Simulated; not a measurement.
# SnSSe/SnSSe (1T multilayer): a band-gap study from PBE to G0W0 at the band limit, part 2 of 2

Aim: a best estimate of the quasiparticle gap of SnSSe/SnSSe (1T multilayer), with each correction and its cost laid out.

Density functionals, hybrids, G0W0, plane waves, PAW. Known limits of the many-body steps: not at the basis limit; coarse mesh for a sheet; no spin-orbit coupling.

So far. Step 4 (PBE+SOC): The gap stands −0.13 eV against PBE. Step 5 (HSE06): The gap stands +0.66 eV against PBE.

## (6) G0W0, 6×6×1 mesh, 246 empty bands, screening to 36 eV, PAW set soft_1 files

Now the one-shot GW correction: screening in the RPA, then the self-energy of the levels asked for. This step takes PAW set soft_1 files.

This step: G0W0 on PBE, plane waves, PAW; PAW set soft_1.

Contents of input.yaml:

```yaml
crystal:
  lattice:
    - [3.7538107982, 0.0, 0.0]
    - [-1.8769053991, 3.2508955122, 0.0]
    - [0.0, 0.0, 41.2]
  atoms:
    - { symbol: Sn, position: [0.0, 0.0, 0.4302469674] }
    - { symbol: S, position: [0.3333333333, 0.6666666667, 0.4656831609] }
    - { symbol: Se, position: [0.6666666667, 0.3333333333, 0.391043092] }
    - { symbol: Sn, position: [0.0, 0.0, 0.5735173922] }
    - { symbol: S, position: [0.3333333333, 0.6666666667, 0.608956908] }
    - { symbol: Se, position: [0.6666666667, 0.3333333333, 0.5343560143] }
  periodic: [true, true, false]
kpoints:
  mp_grid: { grid: [6, 6, 1] }
hamiltonian:
  xc: pbe
  pseudopotentials: { kind: paw, paw: { folder: soft_1 } }
scf:
  occupations: { method: fixed }
gw:
  n_empty_bands: 246
  ecut_chi: 36
  qp_bands: [v2, c2]
  qp_kpoints: band_edges
  screening: { model: contour_deformation }
```

Started as:

```sh
dft run input.yaml --threads 4 --pin off --max-ram 17510MiB --backend cpu --events-out ev --progress --plain --runs-dir out
```

Numbers of over 12 decimals in the logs are rounded to 6 here.

The program printed:

```text
[...]
Crystal: 6 atoms, lattice volume = 502.774 Å³
Basis set: ecut = 420 eV, 9893 PW (Γ)
Bands: 44, of which v1, the nominal top of the filled ones, is band 36 counted from 1 (35 counted from 0)
Symmetry: 6 space group operations
[...]
k-points: 7 of 36 (time reversal used)
[...]
1    38     -3.6980   -11.8398    -2.9652   -15.7434  0.7378    -2.7208    -2.7597  root
[...]
6    35     -6.8464   -17.5356     2.5179   -14.8792  0.7075    -6.9857    -6.9849  root
     6    36     -6.7219   -17.4052     2.2675   -15.0058  0.7208    -6.8544    -6.8538  root
     6    37     -4.5349   -10.8860    -2.7637   -14.4782  0.7463    -3.6800    -3.7064  root
     6    38     -3.8686   -11.4717    -3.0833   -15.4769  0.7288    -2.8945    -2.9466  root
[key lines of the parts left out:]
SCF converged after 12 iterations
Free energy (F): -24792.876062 eV
Fermi energy:    -6.116114 eV
```

It took 3.2 min on 4 threads of Arm Neoverse V1, shared host; peak memory 3.2 GiB; 13 min of CPU time.

This step gave:

- bands summed: 282
- plane waves in the screening matrix: 227
- G0W0 gap on the mesh: 1.612 eV
- k of the valence top: 0, 0, 0
- k of the conduction bottom: 0, -0.5, 0
- starting gap on the mesh: 0.8123 eV
- least direct G0W0 gap on the computed points: 2.011 eV

The gap on the mesh goes from 0.81 eV to 1.61 eV, a correction of +0.80 eV. Between the two edge states, bare exchange in place of the xc potential would open the gap by 5.32 eV, and correlation takes back 4.52 eV.

## (7) G0W0, 6×6×1 mesh, 598 empty bands, screening to 65 eV, PAW set soft_1 files

Bands and screening cutoff are moved together, since each hides the error of the other.

Edit input.yaml of step 6 so:

```diff
@@ -20,5 +20,6 @@
   occupations: { method: fixed }
+  convergence: { dr2_threshold: 1.0e-10 }
 gw:
-  n_empty_bands: 246
-  ecut_chi: 36
+  n_empty_bands: 598
+  ecut_chi: 65.0
   qp_bands: [v2, c2]
```

The program printed:

```text
[...]
Crystal: 6 atoms, lattice volume = 502.774 Å³
Basis set: ecut = 420 eV, 9893 PW (Γ)
Bands: 44, of which v1, the nominal top of the filled ones, is band 36 counted from 1 (35 counted from 0)
Symmetry: 6 space group operations
[...]
k-points: 7 of 36 (time reversal used)
[...]
SCF iter   1: F=—  HF=-24793.675390 eV  |F-HF|=—  |Δ(HF+E_count)|=         —  Δρ=1.90e-2  dr2=2.94e0  ethr=3.10e-3  ⟨swp⟩=7.1  Hψ=1246  notcnv=0  defer=42
[...]
SCF iter  16: F=-24792.876062 eV  HF=-24792.876062 eV  |F-HF|=5.82e-11  |Δ(HF+E_count)|=  8.37e-11  Δρ=3.66e-8  dr2=1.26e-11  ethr=1.00e-12  ⟨swp⟩=22.9  Hψ=2002  notcnv=0
SCF 1 converged in 16 iterations: F = -24792.876062 eV  dr2 = 1.26e-11
[...]
G₀W₀ screening: q 1/7
[... further progress lines ...]
SCF converged after 16 iterations
Free energy (F): -24792.876062 eV
[...]
Internal energy: -24792.876062 eV  (E = F + TS)
E sigma→0 (E₀):  -24792.876062 eV
Fermi energy:    -6.116154 eV
[...]
--- Band table (eV; the first three rows and the last of 7) ---
  k-point 0: bands = [... 32 lower, -6.2835, -6.2835, -6.1162, -6.1162, -4.6998, -3.9076, -2.9820, -2.7159, ... 4 higher]
  k-point 1: bands = [... 32 lower, -7.3090, -6.5489, -6.3870, -6.1634, -4.0116, -3.6980, -2.2187, -1.8498 (-1.8497°), ... 4 higher]
  k-point 2: bands = [... 32 lower, -7.2342, -6.7279, -6.6598, -6.3709, -4.8777, -4.4978, -1.9829, -1.6681, ... 4 higher]
  k-point 6: bands = [... 32 lower, -7.5736, -7.4115, -6.8464, -6.7220, -4.5349, -3.8686, -1.1266, -1.0185, ... 4 higher]
  ° read free of the cell's end (the report's vacuum.weakly_bound_levels)
[...]
0    35     -6.1162   -17.6382     1.7270   -15.5677  0.7273    -6.4637    -6.4597  root
     0    36     -6.1162   -17.6382     1.7270   -15.5677  0.7273    -6.4637    -6.4597  root
     0    37     -4.6998   -11.5145    -2.8813   -14.9217  0.7602    -4.1669    -4.1739  root
     0    38     -3.9076   -11.6645    -3.1337   -15.3902  0.7478    -3.3010    -3.3155  root
     1    35     -6.3870   -17.6121     1.8007   -15.4686  0.7190    -6.7339    -6.7297  root
     1    36     -6.1634   -17.7049     1.7682   -15.6061  0.7235    -6.4976    -6.4939  root
     1    37     -4.0116   -11.7017    -3.1760   -15.4852  0.7380    -3.3908    -3.4040  root
     1    38     -3.6980   -11.8399    -3.2723   -15.7434  0.7320    -3.0518    -3.0668  root
     2    35     -6.6598   -17.5637     1.9426   -15.2622  0.7124    -7.0241    -7.0186  root
     2    36     -6.3709   -17.7022     1.8665   -15.4929  0.7182    -6.7180    -6.7137  root
     2    37     -4.8777   -11.0425    -2.9124   -14.4706  0.7477    -4.3546    -4.3621  root
     2    38     -4.4978   -10.7861    -3.1205   -14.4479  0.7444    -3.9469    -3.9565  root
     3    35     -6.7941   -17.5497     2.0083   -15.1748  0.7081    -7.1669    -7.1607  root
     3    36     -6.4840   -17.6972     1.9151   -15.4315  0.7155    -6.8395    -6.8346  root
     3    37     -5.3038   -10.9284    -2.7758   -14.1800  0.7498    -4.8224    -4.8280  root
     3    38     -4.9922   -11.0596    -2.8081   -14.3550  0.7482    -4.4985    -4.5048  root
     4    35     -6.7598   -17.1955     2.0743   -14.7253  0.7102    -7.1632    -7.1556  root
     4    36     -6.4003   -17.6904     1.9993   -15.3341  0.7178    -6.7618    -6.7573  root
     4    37     -4.0080   -11.8219    -3.2332   -15.6769  0.7296    -3.3698    -3.3862  root
     4    38     -3.8098   -11.7992    -3.2451   -15.6712  0.7297    -3.1641    -3.1830  root
     6    35     -6.8464   -17.5356     2.2725   -14.8793  0.7010    -7.2368    -7.2302  root
     6    36     -6.7220   -17.4052     2.0138   -15.0059  0.7144    -7.1138    -7.1075  root
     6    37     -4.5349   -10.8861    -3.0425   -14.4782  0.7411    -3.9756    -3.9853  root
     6    38     -3.8686   -11.4717    -3.3762   -15.4769  0.7235    -3.2170    -3.2396  root
```

Run time: 19 min. Hardware: 4 threads; peak memory 8.1 GiB; 73 min of CPU time.

This step gave:

| Quantity | Value |
| --- | --- |
| bands summed | 634 |
| plane waves in the screening matrix | 637 |
| q-points in the mesh | 36 |
| G0W0 gap on the mesh | 1.632 eV |
| k of the valence top | 0, 0, 0 |
| k of the conduction bottom | 0, -0.5, 0 |
| starting gap on the mesh | 0.8123 eV |
| Z at the valence top | 0.7273 |
| Z at the conduction bottom | 0.7498 |
| least direct G0W0 gap on the computed points | 2.007 eV |

Against the run with 6×6×1 mesh, 246 empty bands, screening to 36 eV, PAW set soft_1 files, the gap moves by +0.02 eV.

Limits: finite bands, cutoff and mesh; coarse mesh for a sheet; no spin-orbit coupling. v1 is the top filled band, c1 the lowest empty one. Levels before and after the correction, in eV, zero at the valence-band top of each column:

|  | conduction bottom | valence top |
| --- | --- | --- |
| Kohn-Sham | 0.81 | 0.00 |
| G0W0 | 1.63 | 0.00 |

|  | level | occupation | energy (eV) |
| --- | --- | --- | --- |
| Kohn-Sham | Γ v2-v1 | 2 | 0.000 |
| Kohn-Sham | Γ c1 | 0 | 1.416 |
| Kohn-Sham | Γ c2 | 0 | 2.209 |
| Kohn-Sham | (0 -0.5 0) v2 | 2 | -0.678 |
| Kohn-Sham | (0 -0.5 0) v1 | 2 | -0.368 |
| Kohn-Sham | (0 -0.5 0) c1 | 0 | 0.812 |
| Kohn-Sham | (0 -0.5 0) c2 | 0 | 1.124 |
| G0W0 | Γ v2-v1 | 2 | 0.000 |
| G0W0 | Γ c1 | 0 | 2.286 |
| G0W0 | Γ c2 | 0 | 3.144 |
| G0W0 | (0 -0.5 0) v2 | 2 | -0.701 |
| G0W0 | (0 -0.5 0) v1 | 2 | -0.375 |
| G0W0 | (0 -0.5 0) c1 | 0 | 1.632 |
| G0W0 | (0 -0.5 0) c2 | 0 | 1.955 |

How the two edges are built up, in eV (the quasiparticle level is the starting level plus Σx plus Σc less Vxc):

| run | edge | start | Σx | Σc | Vxc | Z | QP |
| --- | --- | --- | --- | --- | --- | --- | --- |
| 282 bands | valence top | -6.12 | -17.64 | 2.02 | -15.57 | 0.73 | -6.17 |
| 282 bands | conduction bottom | -5.30 | -10.93 | -2.51 | -14.18 | 0.75 | -4.56 |
| 634 bands | valence top | -6.12 | -17.64 | 1.73 | -15.57 | 0.73 | -6.46 |
| 634 bands | conduction bottom | -5.30 | -10.93 | -2.78 | -14.18 | 0.75 | -4.83 |

## (8) The ladder

Times are wall times on 4 threads of Arm Neoverse V1, shared host, good to a factor of about two. G0W0 rows are gaps on the mesh, lowered by the amount that the mesh misses the start's edges, a rough step that assumes the same correction there.

| level | gap (eV) | least direct gap (eV) | time |
| --- | --- | --- | --- |
| PBE | 0.81 | 1.18 | 17 s |
| PBE+SOC | 0.68 | 1.18 | 62 s |
| HSE06 | 1.47 | 1.88 | 4.8 min |
| G0W0@PBE (246 empty bands) | 1.61 | - | 3.2 min |
| G0W0@PBE (598 empty bands) | 1.63 | - | 19 min |

## (9) Adding up the best estimate

| term | eV | running total (eV) |
| --- | --- | --- |
| G0W0 on the mesh, top rung | 1.632 | 1.632 |
| to the limit, by a line in one over the bands through the two top rungs | +0.016 | 1.648 |
| spin-orbit change, from PBE | −0.133 | 1.515 |

## (10) What came out

```
PBE gap                                        : 0.81 eV, indirect
HSE06                                          : 1.47 eV
G0W0, top rung on the mesh                     : 1.63 eV
best estimate, G0W0@PBE with spin-orbit change : 1.51 eV
GW settings of the top rung                    : 6×6×1 mesh, 598 empty bands, screening to 65 eV, PAW set soft_1 files
known limits                                   : one-shot GW, static lattice; one k mesh, untested; coarse mesh for a sheet
```

**Reading.** The best estimate for G0W0@PBE is 1.51 eV, indirect by PBE+SOC, against 0.68 eV at the start (both with spin-orbit coupling). The limit rests on the two highest rungs, unchecked by another pair. Among the functionals HSE06 comes nearest: −0.18 eV from the estimate without its spin-orbit term (1.65 eV). All runs took 29 min, 76 % of it in G0W0. The mesh in the plane is coarse for a sheet; gap and any exciton binding can still move on denser ones.

[Paths, hosts, dates, memory and timing lines, banners, echoed tables and standing remarks are left out of the program output.]

[Logs are printed without paths, hosts, clocks, repeated set-up lines and the standing remarks that a program may print on its own settings, such as how far it seeks lower states.]

[Runs of the session that timed out or met a known fault of the program may be left out.]

[Cells called generated may have been cut or substituted from an entry of the Crystallography Open Database or the Materials Project.]

[Hosts, paths, dates, database ids (printed as entryN), source tags and the programs' standing remarks are cut or masked in the printed files.]
